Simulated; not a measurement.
Records of electronic-structure calculations.

```
Simulated STM of 2 layers of PbTe on Mo(100)
1.0
     4.56791    0.00000    0.00000
     0.00000    4.56791    0.00000
     0.00000    0.00000   27.55500
Mo Pb Te
8 2 2
Direct
  0.00000 0.50000 0.30847
  0.50000 0.00000 0.30847
  0.00000 0.00000 0.36563
  0.50000 0.50000 0.36563
  0.00000 0.50000 0.42325
  0.50000 0.00000 0.42325
  0.00000 0.00000 0.47466
  0.50000 0.50000 0.47011
  0.50000 0.50000 0.57250
  0.00000 0.00000 0.69032
  0.00000 0.00000 0.57589
  0.50000 0.50000 0.68404
# method: plane-wave DFT, PBE-D3(BJ), built-in PAW; Tersoff-Hamann images (and 1 further level or step)
# program: unnamed code
# settings of one run: cutoff 420 eV, 14×14×1 k-mesh, Fermi-Dirac occupations, smearing width 0.05 eV, surface 2 layers of PbTe on Mo(100), biases (-0.2, -0.7, -1.5, 0.2, 0.7, 1.5) V, heights (3, 4.5) Å
# cost: 4 runs, 3.6 min in all on 4 threads of Arm Neoverse V2, shared host (the runs of this entry)
# notes: The program’s warnings: xc potential rough in thin density. The metal is strained in the plane to fit the layer, and one registry was run. Spin-orbit coupling is left out, which matters for the bands of elements this heavy.
# work function: 3.71 eV
# filled states, sample bias -0.2 V, setpoint the mean density at 3 Å: corrugation 0.46 Å, highest over Pb
# filled states, sample bias -0.2 V, setpoint the mean density at 4.5 Å: corrugation 0.19 Å, highest over Pb
# filled states, sample bias -0.7 V, setpoint the mean density at 3 Å: corrugation 0.41 Å, highest over Pb
# filled states, sample bias -0.7 V, setpoint the mean density at 4.5 Å: corrugation 0.16 Å, highest over Pb
# filled states, sample bias -1.5 V, setpoint the mean density at 3 Å: corrugation 0.42 Å, highest over Pb
# filled states, sample bias -1.5 V, setpoint the mean density at 4.5 Å: corrugation 0.14 Å, highest over Pb
# empty states, sample bias +0.2 V, setpoint the mean density at 3 Å: corrugation 0.41 Å, highest over Pb
# empty states, sample bias +0.2 V, setpoint the mean density at 4.5 Å: corrugation 0.19 Å, highest over Pb
# empty states, sample bias +0.7 V, setpoint the mean density at 3 Å: corrugation 0.42 Å, highest over Pb
# empty states, sample bias +0.7 V, setpoint the mean density at 4.5 Å: corrugation 0.15 Å, highest over Pb
# empty states, sample bias +1.5 V, setpoint the mean density at 3 Å: corrugation 0.77 Å, highest over Pb
# empty states, sample bias +1.5 V, setpoint the mean density at 4.5 Å: corrugation 0.61 Å, highest over Pb
```

[Logs are printed without paths, hosts, clocks, repeated set-up lines and the standing remarks that a program may print on its own settings, such as how far it seeks lower states.]

[Hosts, paths, dates, database ids (printed as entryN), source tags and the programs' standing remarks are cut or masked in the printed files.]
